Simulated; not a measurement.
## Simulated STM of Ir(211): cost of one run

Plane-wave DFT, PBE-D3(BJ), built-in PAW; Tersoff-Hamann images. The cell holds 12 atoms.

input.yaml reads:

```yaml
crystal:
  lattice:
    - [2.71529004, 0.0, 0.0]
    - [0.0, 6.6510751, 0.0]
    - [0.0, 0.0, 25.6222038946]
  atoms:
    - { symbol: Ir, position: [0.5, 0.0, 0.3317435157] }
    - { symbol: Ir, position: [0.0, 0.66666667, 0.3623356038] }
    - { symbol: Ir, position: [0.5, 0.33333333, 0.3929276918] }
[... 3 atom lines left out ...]
    - { symbol: Ir, position: [0.5, -0.00043648, 0.5151358673] }
    - { symbol: Ir, position: [0.0, 0.668121397, 0.5435693725] }
    - { symbol: Ir, position: [0.5, 0.3291112517, 0.5747933119] }
    - { symbol: Ir, position: [0.0, -0.003784866, 0.6096071779] }
    - { symbol: Ir, position: [0.5, 0.6650615944, 0.6344654177] }
    - { symbol: Ir, position: [0.0, 0.3414816946, 0.6626750796] }
kpoints:
  mp_grid: { grid: [22, 10, 1] }
hamiltonian:
  xc: pbe
  dispersion: d3bj
scf:
  occupations: { method: fermi_dirac, width: 0.05 }
  convergence: { dr2_threshold: 1.0e-09 }
  n_extra_bands: 25
efield:
  axis: 3
  dipole_correction: true
  ramp_position: 0.97
  ramp_width: 0.06
output:
  band_densities: [{ e_range: [-0.5, 0] }, { e_range: [0, 0.5] }]
  write_potential: true
  write_density: true
  volumetric_format: npy
accuracy: high
```

Run with:

```
$ dft run input.yaml --threads 4 --pin off --max-ram 6144MiB --backend cpu --events-out ev --progress --plain --runs-dir out
```

The cutoff in use is 420 eV. For reference, a run of the same kind (12 atoms, 8 k-points, 127 bands and 9,099 plane waves; 12 SCF cycles) took 22 s and 1.5 GiB on the same hardware.

What time and memory should one allow on 4 threads of AMD EPYC 7R13 (Zen 3), shared host?

A cutoff of 420 eV is a sphere of radius 10.5 Å⁻¹, so a cell of 463 Å³ holds about V·G³/6π² = 9,043 plane waves. At two electrons a band, the 204 electrons need 102 bands, and 25 more are carried. Symmetry cuts the 22×10×1 mesh from 220 to 72 points. The run has 72 k-points, 127 bands and 9,099 plane waves. Taking the work of a cycle as k-points × spins × bands × plane waves, that is 9 times the reference, or 3.2 min at the reference's 12 cycles. The run needed 11 SCF cycles, which makes it about 3 min. One copy of the wavefunctions takes 1.2 GiB at 16 bytes a coefficient, against 0.14 GiB in the reference; grids, projectors and work arrays come on top. Measured: about 2.8 min, with a peak of 4.4 GiB. The estimate holds within 25 %.

[Logs are printed without paths, hosts, clocks, repeated set-up lines and the standing remarks that a program may print on its own settings, such as how far it seeks lower states.]

[Hosts, paths, dates, database ids (printed as entryN), source tags and the programs' standing remarks are cut or masked in the printed files.]
